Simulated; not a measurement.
# The MoSi2N4 monolayer under a gate

Wanted: Fermi level and gate voltage of the MoSi2N4 monolayer as it is charged.

Program: an electronic-structure code. Level of theory: plane-wave DFT, PBE-D3(BJ), built-in PAW (set soft_1); PAW set soft_1, in the first sound run; inputs show where later runs differ. Results are calculated unless marked as measured.

### 1. The structure

The cell holds 7 atoms: 4 N, 2 Si and 1 Mo. Its edges and angles: a = 2.920 Å, b = 2.920 Å, c = 44.762 Å, α = 90.0°, β = 90.0°, γ = 120.0°. Vacuum lies along c.

Coordinates:

```xyz
7
Lattice="2.9200 0.0000 0.0000 -1.4600 2.5288 0.0000 0.0000 0.0000 44.7618" Properties=species:S:1:pos:R:3
N     0.0000    0.0000   18.9500
Si    0.0000    1.6859   19.4194
N     0.0000    1.6859   21.1694
Mo    0.0000    0.0000   22.3809
N     0.0000    1.6859   23.5924
Si    0.0000    1.6859   25.3424
N     0.0000    0.0000   25.8118
```

### 2. Relaxing the slab

The starting cell is a guess, so the in-plane lattice and the atoms are relaxed first, with the slab cut off from its images along the normal.

input.yaml

```yaml
crystal:
  lattice:
    - [2.92, 0.0, 0.0]
    - [-1.46, 2.5287941791, 0.0]
    - [0.0, 0.0, 44.7617906189]
  atoms:
    - { symbol: "N", position: [0.0, 0.0, 0.4233521434] }
    - { symbol: Si, position: [0.3333333333, 0.6666666667, 0.4338394871] }
    - { symbol: "N", position: [0.3333333333, 0.6666666667, 0.4729353314] }
    - { symbol: Mo, position: [0.0, 0.0, 0.5] }
    - { symbol: "N", position: [0.3333333333, 0.6666666667, 0.5270646686] }
    - { symbol: Si, position: [0.3333333333, 0.6666666667, 0.5661605129] }
    - { symbol: "N", position: [0.0, 0.0, 0.5766478566] }
  periodic: [true, true, false]
kpoints:
  mp_grid: { grid: [12, 12, 1] }
hamiltonian:
  xc: pbe
  dispersion: d3bj
  pseudopotentials: { kind: paw, paw: { folder: soft_1 } }
scf:
  occupations: { method: fermi_dirac, width: 0.05 }
  convergence: { dr2_threshold: 1.0e-09 }
relax:
  f_tol: 0.004
  max_steps: 90
  cell: {}
output:
  write_potential: true
  write_density: true
  volumetric_format: npy
```

Started as:

```sh
dft run input.yaml --threads 4 --pin off --max-ram 16384MiB --backend cpu --events-out ev --progress --plain --runs-dir out
```

Numbers of over 12 decimals in the logs are rounded to 6 here.

The log of the run:

```text
Warning: relax.cell: scf.convergence.dr2_threshold = 1e-9 eV is looser than the 2.46201478023e-10 eV advised for a relaxation that steers and ends on the stress (1e-10 eV for each atom of the cell: 7, times the square of relax.cell.stress_2d_tol = 0.05 N/m over 16.9 Å (the atoms' height at the walk's start and 5 Å past either face), 2.965e-2 GPa, over a crystal's default 0.05). What an SCF threshold leaves in a stress goes as its square root, and in the free energy as the threshold itself, and one threshold admits the most on a small cell: [figures from the program's tests cut] Set scf.convergence.dr2_threshold to 2.46201478023e-10 eV or tighter. [rest of the remark cut]
Engine: dft, x86_64-unknown-linux-gnu
Pseudopotentials: kind: paw
Pseudopotential: N, paw, valence charge 5, recommended cutoff 420 eV (normal), soft_1/N.paw
Pseudopotential: Si, paw, valence charge 4, recommended cutoff 420 eV (normal), soft_1/Si.paw
Pseudopotential: Mo, paw, valence charge 14, recommended cutoff 420 eV (normal), soft_1/Mo.paw
Functional definition: PBE
  parameter kappa = 0.804
  parameter beta = 0.066725
  exchange = pbe_x(kappa = kappa, mu = beta*pi^2/3)
  correlation = pbe_c(beta = beta)
Crystal: 7 atoms, lattice volume = 330.525 Å³
Basis set: ecut = 420 eV, 6413 PW (Γ), exchange–correlation on 40×40×600 points (8 copies of the dense FFT grid, shifted against one another)
Bands: 28, of which v1, the nominal top of the filled ones, is band 21 counted from 1 (20 counted from 0)
Symmetry: 12 space group operations
Space group: P-6m2 (ITA 187), of the structure as read, at distance tolerance 6.9e-5 Å
k-points: 19 of 144 (time reversal used)
Non-local potential: N, projectors of the file, l = 0: 2, l = 1: 2, l = 2: 1
Non-local potential: Si, projectors of the file, l = 0: 2, l = 1: 2, l = 2: 1
Non-local potential: Mo, projectors of the file, l = 0: 3, l = 1: 2, l = 2: 2, l = 3: 1
PAW form: soft (Blöchl's): semilocal exchange-correlation on the pseudo side does not see the compensation charge
PAW one-centre angular grid: N, 110 points (default); XC on 64 Gauss nodes
PAW one-centre angular grid: Si, 110 points (default); XC on 64 Gauss nodes
PAW one-centre angular grid: Mo, 590 points (default); XC on 64 Gauss nodes
Initial density: superposition of atomic densities (neutral atoms: chi_scale 0, normalization atom)
Initial wavefunctions: pseudopotential atomic-orbital guess
Functional: x = pbe(κ = 0.804, μ = 0.219515), c = pbe(β = 0.066725)
SCF iter   1: F=—  HF=-7781.620115 eV  |F-HF|=—  |Δ(HF+E_count)|=         —  Δρ=9.71e-2  dr2=3.63e1  ethr=3.10e-3  ⟨swp⟩=17.6  Hψ=5143  notcnv=0  defer=1
preconditioner: auto → Resta (q_TF=auto, 1.934 Å⁻¹)  ε∞=1.8  [insulator: Δε(μ)=1.999 eV  Ē_g=13.684 eV  σ=0.050 eV  W_gap=1.00  n_scr=26 (ndim 8)  ℏωp=11.9 eV  f_vac=0.758  D(μ)=0.00/eV (n_scr^D=0)  ε∞_Penn≈1.8  vacuum switching on, ρ_ref=1.4e-2 e/Å³]
SCF iter   2: F=—  HF=-7774.632223 eV  |F-HF|=—  |Δ(HF+E_count)|=    6.99e0  Δρ=6.46e-2  dr2=1.98e1  ethr=3.10e-3  ⟨swp⟩=6.5  Hψ=2231  notcnv=0  defer=26
preconditioner: auto → LDOS  [insulator: Δε(μ)=0.242 eV  Ē_g=11.172 eV  σ=0.050 eV  W_gap=0.84  n_scr=26 (ndim 8)  ℏωp=11.9 eV  f_vac=0.763  D(μ)=0.09/eV (n_scr^D=2)  ε∞_Penn≈2.1  β→1.0]
SCF iter   3: F=—  HF=-7772.508905 eV  |F-HF|=—  |Δ(HF+E_count)|=    2.12e0  Δρ=2.56e-2  dr2=3.86e0  ethr=3.10e-3  ⟨swp⟩=5.8  Hψ=1668  notcnv=0  defer=35
SCF iter   4: F=—  HF=-7771.721136 eV  |F-HF|=—  |Δ(HF+E_count)|=   7.88e-1  Δρ=7.34e-3  dr2=2.19e-1  ethr=3.10e-3  ⟨swp⟩=4.9  Hψ=1509  notcnv=0  defer=25
SCF iter   5: F=—  HF=-7771.770920 eV  |F-HF|=—  |Δ(HF+E_count)|=   4.98e-2  Δρ=5.43e-3  dr2=3.88e-1  ethr=5.22e-4  ⟨swp⟩=5.5  Hψ=1704  notcnv=0  defer=35
SCF iter   6: F=—  HF=-7771.694255 eV  |F-HF|=—  |Δ(HF+E_count)|=   7.67e-2  Δρ=1.71e-3  dr2=2.19e-2  ethr=5.22e-4  ⟨swp⟩=4.1  Hψ=1147  notcnv=0  defer=32
SCF iter   7: F=—  HF=-7771.691510 eV  |F-HF|=—  |Δ(HF+E_count)|=   2.75e-3  Δρ=4.39e-4  dr2=6.03e-4  ethr=5.20e-5  ⟨swp⟩=3.6  Hψ=1220  notcnv=0  defer=32
SCF iter   8: F=—  HF=-7771.691538 eV  |F-HF|=—  |Δ(HF+E_count)|=   2.87e-5  Δρ=1.14e-4  dr2=3.64e-5  ethr=1.44e-6  ⟨swp⟩=3.5  Hψ=1193  notcnv=0  defer=32
SCF iter   9: F=—  HF=-7771.691547 eV  |F-HF|=—  |Δ(HF+E_count)|=   9.06e-6  Δρ=4.19e-5  dr2=6.81e-6  ethr=8.66e-8  ⟨swp⟩=4.2  Hψ=1363  notcnv=0  defer=32
SCF iter  10: F=—  HF=-7771.691551 eV  |F-HF|=—  |Δ(HF+E_count)|=   3.11e-6  Δρ=6.95e-6  dr2=2.40e-7  ethr=1.62e-8  ⟨swp⟩=3.3  Hψ=1014  notcnv=0  defer=32
SCF iter  11: F=—  HF=-7771.691515 eV  |F-HF|=—  |Δ(HF+E_count)|=   3.51e-5  Δρ=1.70e-6  dr2=1.14e-8  ethr=5.72e-10  ⟨swp⟩=3.9  Hψ=1309  notcnv=0  defer=32
SCF iter  12: F=-7771.691515 eV  HF=-7771.691515 eV  |F-HF|=2.72e-9  |Δ(HF+E_count)|=   8.33e-9  Δρ=5.25e-7  dr2=5.57e-10  ethr=2.38e-12  ⟨swp⟩=11.9  Hψ=5385  notcnv=0
SCF 1 converged in 12 iterations: F = -7771.691515 eV  dr2 = 5.57e-10
  greatest PAW one-centre occupation: 0.999 electrons in one spin orbital (limit 2), on the Mo atom at site 3 (counted from 0), in its partial waves of l = 0
relax step   1: F+E_penalty+E_count = -7771.69151542 eV  Δ(F+E_penalty+E_count) = +0.000e0 eV  max|allowed force component| = 7.187e-1 eV/Å  Δτ_max = 0.0000 Å  P = -4.799 N/m  Ω = 330.525 Å³  fix = [c, alpha, beta]  reactions: c -0.000 N/m  (12 SCF iters, accepted)
Crystal: 7 atoms, lattice volume = 322.594 Å³
Basis set: ecut = 420 eV, 6293 PW (Γ), exchange–correlation on 40×40×600 points (8 copies of the dense FFT grid, shifted against one another)
Initial density: handed on by an earlier stage of this run
Initial wavefunctions: those handed on with the density
iter 1 solved again at ethr=6.20e-4 eV; its pass at ethr=3.10e-3 eV (dr2=2.61e-1 eV) is discarded
SCF iter   1: F=—  HF=-7771.844453 eV  |F-HF|=—  |Δ(HF+E_count)|=         —  Δρ=8.82e-3  dr2=2.56e-1  ethr=6.20e-4  ⟨swp⟩=2.2  Hψ=5132  notcnv=0
preconditioner: auto → Resta (q_TF=auto, 1.942 Å⁻¹)  ε∞=2.0  [insulator: Δε(μ)=2.262 eV  Ē_g=11.817 eV  σ=0.050 eV  W_gap=1.00  n_scr=26 (ndim 8)  ℏωp=12.1 eV  f_vac=0.762  D(μ)=0.00/eV (n_scr^D=0)  ε∞_Penn≈2.0  vacuum switching on, ρ_ref=1.0e-2 e/Å³]
SCF iter   2: F=—  HF=-7771.800542 eV  |F-HF|=—  |Δ(HF+E_count)|=   4.39e-2  Δρ=4.04e-3  dr2=5.99e-2  ethr=6.11e-4  ⟨swp⟩=4.8  Hψ=1096  notcnv=0  defer=4
SCF iter   3: F=—  HF=-7771.793279 eV  |F-HF|=—  |Δ(HF+E_count)|=   7.26e-3  Δρ=2.80e-3  dr2=2.76e-2  ethr=1.43e-4  ⟨swp⟩=5.0  Hψ=1481  notcnv=0  defer=32
SCF iter   4: F=—  HF=-7771.789659 eV  |F-HF|=—  |Δ(HF+E_count)|=   3.62e-3  Δρ=1.13e-3  dr2=2.86e-3  ethr=6.57e-5  ⟨swp⟩=3.6  Hψ=1029  notcnv=0  defer=32
[...]
SCF iter   7: F=—  HF=-7771.796755 eV  |F-HF|=—  |Δ(HF+E_count)|=   1.45e-7  Δρ=3.64e-6  dr2=2.10e-8  ethr=9.39e-10  ⟨swp⟩=2.9  Hψ=1016  notcnv=0
SCF iter   8: F=-7771.796755 eV  HF=-7771.796755 eV  |F-HF|=3.83e-10  |Δ(HF+E_count)|=   3.01e-8  Δρ=6.22e-7  dr2=9.94e-10  ethr=2.38e-12  ⟨swp⟩=11.9  Hψ=5532  notcnv=0
SCF 3 converged in 8 iterations: F = -7771.796755 eV  dr2 = 9.94e-10
relax step   3: F+E_penalty+E_count = -7771.79675533 eV  Δ(F+E_penalty+E_count) = -7.499e-3 eV  max|allowed force component| = 1.239e-1 eV/Å  Δτ_max = 0.0151 Å  P = -0.121 N/m  Ω = 323.063 Å³  energy of the carried Pulay correction = +2.720e-3 eV  fix = [c, alpha, beta]  reactions: c -0.000 N/m  (8 SCF iters, accepted)
[...]
relax step   4: F+E_penalty+E_count = -7771.79741946 eV  Δ(F+E_penalty+E_count) = -6.641e-4 eV  max|allowed force component| = 6.256e-2 eV/Å  Δτ_max = 0.0059 Å  P = -0.384 N/m  Ω = 323.139 Å³  energy of the carried Pulay correction = +2.692e-3 eV  fix = [c, alpha, beta]  reactions: c -0.000 N/m  (8 SCF iters, accepted)
[...]
relax step   5: F+E_penalty+E_count = -7771.79771023 eV  Δ(F+E_penalty+E_count) = -2.908e-4 eV  max|allowed force component| = 1.233e-2 eV/Å  Δτ_max = 0.0008 Å  P = +0.151 N/m  Ω = 322.743 Å³  energy of the carried Pulay correction = +2.838e-3 eV  fix = [c, alpha, beta]  reactions: c +0.000 N/m  (7 SCF iters, accepted)
[...]
relax step   6: F+E_penalty+E_count = -7771.79768062 eV  Δ(F+E_penalty+E_count) = +2.961e-5 eV  max|allowed force component| = 3.697e-4 eV/Å  Δτ_max = 0.0003 Å  P = +0.011 N/m  Ω = 322.878 Å³  energy of the carried Pulay correction = +2.788e-3 eV  fix = [c, alpha, beta]  reactions: c +0.000 N/m  (6 SCF iters, accepted)
[...]
relax step   7: F+E_penalty+E_count = -7771.79531507 eV  Δ(F+E_penalty+E_count) = +2.366e-3 eV  max|allowed force component| = 3.997e-4 eV/Å  Δτ_max = 0.0000 Å  P = -0.061 N/m  Ω = 322.878 Å³  fix = [c, alpha, beta]  reactions: c -0.000 N/m  stress off target by 6.09e-2 N/m on what of the cell is left free  SCF on the basis re-selected at this cell (its energy is not comparable with the rows above)  (5 SCF iters)
[...]
relax step   8: F+E_penalty+E_count = -7771.79533798 eV  Δ(F+E_penalty+E_count) = -2.292e-5 eV  max|allowed force component| = 9.754e-5 eV/Å  Δτ_max = 0.0002 Å  P = -0.000 N/m  Ω = 322.822 Å³  energy of the carried Pulay correction = +2.051e-5 eV  fix = [c, alpha, beta]  reactions: c -0.000 N/m  (6 SCF iters, accepted)
iter 1 solved again at ethr=1.96e-7 eV; its pass at ethr=3.10e-3 eV (dr2=8.23e-5 eV) is discarded
SCF iter   1: F=—  HF=-7771.795258 eV  |F-HF|=—  |Δ(HF+E_count)|=         —  Δρ=3.30e-6  dr2=1.71e-8  ethr=1.96e-7  ⟨swp⟩=6.9  Hψ=8172  notcnv=0
eigensolver tolerance schedule: the retry pair's looser diagonalisation over-reported the residual by 4799.27 of it (diagonalisation noise at 0.44 of the residual, at the tolerance the schedule requests for it); recorded, not acted on — ethr = c·dr2/N_el stays at c = 1.0e-1
SCF iter   2: F=—  HF=-7771.795316 eV  |F-HF|=—  |Δ(HF+E_count)|=   5.74e-5  Δρ=1.89e-6  dr2=1.31e-8  ethr=4.08e-11  ⟨swp⟩=6.6  Hψ=2323  notcnv=0
SCF iter   3: F=—  HF=-7771.795316 eV  |F-HF|=—  |Δ(HF+E_count)|=   2.09e-9  Δρ=1.17e-6  dr2=2.79e-9  ethr=3.12e-11  ⟨swp⟩=2.8  Hψ=747  notcnv=0
SCF iter   4: F=-7771.795316 eV  HF=-7771.795316 eV  |F-HF|=9.82e-11  |Δ(HF+E_count)|=  1.62e-10  Δρ=7.65e-7  dr2=9.57e-10  ethr=2.38e-12  ⟨swp⟩=18.2  Hψ=5680  notcnv=0
SCF 9 converged in 4 iterations: F = -7771.795316 eV  dr2 = 9.57e-10
relax step   9: F+E_penalty+E_count = -7771.79531555 eV  Δ(F+E_penalty+E_count) = +2.244e-5 eV  max|allowed force component| = 1.216e-4 eV/Å  Δτ_max = 0.0000 Å  P = -0.001 N/m  Ω = 322.822 Å³  fix = [c, alpha, beta]  reactions: c -0.000 N/m  stress off target by 6.03e-4 N/m on what of the cell is left free  SCF on the basis re-selected at this cell (its energy is not comparable with the rows above)  (4 SCF iters)
basis re-selected at this cell: Δ(F+E_penalty+E_count) = +2.244e-5 eV, ΔP = -0.000 N/m vs the last step (what re-selecting the basis moved, of the pressure what is left beyond the Pulay correction that the steps carried, after the strain that the cell walked since its last selection, with what the two solves' SCF thresholds leave and, on support functions, any second-order correction that the steps lacked; it is no m [...]
WARN: The output density's exchange-correlation potential varies sharply where the density is thin. Do not read a vacuum level from v_tot or v_xc, or from such a field of the output density. On a cell that repeats whose density bears no net charge and no dipole along the vacuum's axis use v_es (v_loc + v_h of the components); under efield.dipole_correction with no amplitude use v_es + v_field, which holds any externa [...]
SCF converged after 4 iterations
Free energy (F): -7771.795316 eV
Harris-Foulkes:  -7771.795316 eV  (|F-HF|=9.82e-11)
Internal energy: -7771.795316 eV  (E = F + TS)
E sigma→0 (E₀):  -7771.795316 eV
Fermi energy:    -4.521231 eV
--- Per-component energies (eV) ---
  E_band       = -815.349477
  E_kinetic    = 1037.015969
  E_local      = -191156.350255  (includes V_loc(G=0)·N_el)
  E_nonlocal   = 328.322651
  E_hartree    = 94921.318536
  E_xc         = -531.857393
  E_vxc        = -623.271543  (∫ρ·V_xc dr)
  E_paw        = -4747.219000  (= ΣΔE_a)
  E_vpaw       = -243.701763  (= ΣTr[D̂ρ^β])
  E_aug_tail   = 0.003590  (compensation charges beyond the density's cutoff)
  E_ewald      = 92378.820734
  E_disp       = -1.850146  (pairwise vdW)
  E_smearing   = -0.000000  (= −TS)
  E_closure    = -0.000000  (closes the sum)
  Σ components = -7771.795316   (vs F -7771.795316, Δ=0.00e0)
--- Forces (eV/Å), atoms counted from 1 ---
  atom   1  N      0.00000000     0.00000000    -0.00006849
  atom   2  Si     0.00000000    -0.00000000    -0.00007692
  atom   3  N      0.00000000     0.00000000     0.00012158
  atom   4  Mo     0.00000000     0.00000000    -0.00000000
  atom   5  N      0.00000000     0.00000000    -0.00012158
  atom   6  Si     0.00000000    -0.00000000     0.00007692
  atom   7  N      0.00000000     0.00000000     0.00006849
  max |Σ_I F_I| component: 3.70e-16 eV/Å
--- 2D stress c σ (N/m, compression-positive) ---
       -0.000603      -0.000000      -0.000000
       -0.000000      -0.000603       0.000000
       -0.000000       0.000000      -0.000000
  P = ½ c Tr σ = -0.0006 N/m
--- Band table (eV; the first three rows and the last of 19) ---
  k-point 0: bands = [... 17 lower, -7.8429, -7.8429, -7.7803, -5.5429, -2.5620, -2.5620, -2.2628, -2.2628, ... 3 higher]
  k-point 1: bands = [... 17 lower, -8.1145, -7.9876, -7.5477, -5.6247, -2.7375, -2.5896, -2.3717, -2.0693, ... 3 higher]
  k-point 2: bands = [... 17 lower, -8.3675, -8.3417, -7.5875, -5.9996, -2.8390, -2.6457, -2.3482, -1.6001, ... 3 higher]
  k-point 18: bands = [... 17 lower, -9.5066, -7.5627, -6.8494, -5.8930, -3.5027, -2.1855, -1.3521, -0.3312, ... 3 higher]
  ° read free of the cell's end (the report's vacuum.weakly_bound_levels)
--- Relaxed structure (7 steps of the walk, 7 accepted, 2 SCFs on fresh bases) ---
  F+E_penalty+E_count = -7771.79531555 eV   max|allowed force component| = 1.216e-4 eV/Å   (the final SCF, on the basis selected at the relaxed cell)
  cell:  # Å, volume = 322.8224 Å³
    - [2.885777, 0, 0]
    - [-1.442889, 2.499156, 0]
    - [0, 0, 44.7617906189]
  atoms:
    - { symbol: N, position: [1.0214731420370887e-17, -5.2074897958358853e-17, 0.421161] }
    - { symbol: Si, position: [0.333333, 0.666667, 0.432893] }
    - { symbol: N, position: [0.333333, 0.666667, 0.472004] }
    - { symbol: Mo, position: [1.057355261855499e-17, -5.1357255561990646e-17, 0.500000] }
    - { symbol: N, position: [0.333333, 0.666667, 0.527996] }
    - { symbol: Si, position: [0.333333, 0.666667, 0.567107] }
    - { symbol: N, position: [1.0932373816739112e-17, -5.06396131656224e-17, 0.578839] }
```

Elapsed: 36 s, on 4 threads of Intel Xeon Platinum 8375C at 2.90GHz (Ice Lake), shared host; peak memory 0.75 GiB.

Relaxation path:

```tsv
step	energy less that of the first step (eV)	largest force component (eV/Å)	volume (Å³)
1	0.0000	0.7187	330.52
2	-0.0977	0.3404	322.59
3	-0.1052	0.1239	323.06
4	-0.1059	0.0626	323.14
5	-0.1062	0.0123	322.74
6	-0.1062	0.0004	322.88
7*	-0.1038	0.0004	322.88
8	-0.1038	0.0001	322.82
9*	-0.1038	0.0001	322.82
```

Relaxation steps marked * repeat the geometry before them on a plane-wave basis chosen anew for their cell, so energy and pressure can jump there.

Forces are held to the 12 operations that the run works with; a distortion that breaks them can't arise in this run.

```tsv
cell as run	before	after	change
a (Å)	2.920	2.886	-1.2 %
b (Å)	2.920	2.886	-1.2 %
```

The atoms that moved most (Å, along periodic axes as changes of fractional coordinates times the final cell, across vacuum about the mean position):

```tsv
atom	dx	dy	dz	length
N7	0.000	0.000	0.098	0.098
N1	0.000	0.000	-0.098	0.098
Si6	0.000	0.000	0.042	0.042
Si2	0.000	0.000	-0.042	0.042
N5	0.000	0.000	0.042	0.042
N3	0.000	0.000	-0.042	0.042
```

Final coordinates:

```cif
data_structure
_symmetry_space_group_name_H-M 'P 1'
_symmetry_Int_Tables_number 1
_cell_length_a 2.8858
_cell_length_b 2.8858
_cell_length_c 44.7618
_cell_angle_alpha 90.000
_cell_angle_beta 90.000
_cell_angle_gamma 120.000
_cell_volume 322.82
loop_
_atom_site_label
_atom_site_type_symbol
_atom_site_fract_x
_atom_site_fract_y
_atom_site_fract_z
_atom_site_occupancy
N1 N 0.00000 0.00000 0.42116 1
Si2 Si 0.33333 0.66667 0.43289 1
N3 N 0.33333 0.66667 0.47200 1
Mo4 Mo 0.00000 0.00000 0.50000 1
N5 N 0.33333 0.66667 0.52800 1
Si6 Si 0.33333 0.66667 0.56711 1
N7 N 0.00000 0.00000 0.57884 1
```

This step gave:

| Item | Value |
| --- | --- |
| gap on the k-mesh | 2.040 eV |

The lattice constant a goes from 2.920 to 2.886 Å.

(Continued in part 2 of 4.)

[Logs are printed without paths, hosts, clocks, repeated set-up lines and the standing remarks that a program may print on its own settings, such as how far it seeks lower states.]

[Hosts, paths, dates, database ids (printed as entryN), source tags and the programs' standing remarks are cut or masked in the printed files.]

[Maps of the electrostatic potential energy from the program leave out the sawtooth potential of an applied field or a dipole correction, so their vacuum need not be flat; planar profiles and work functions include it.]
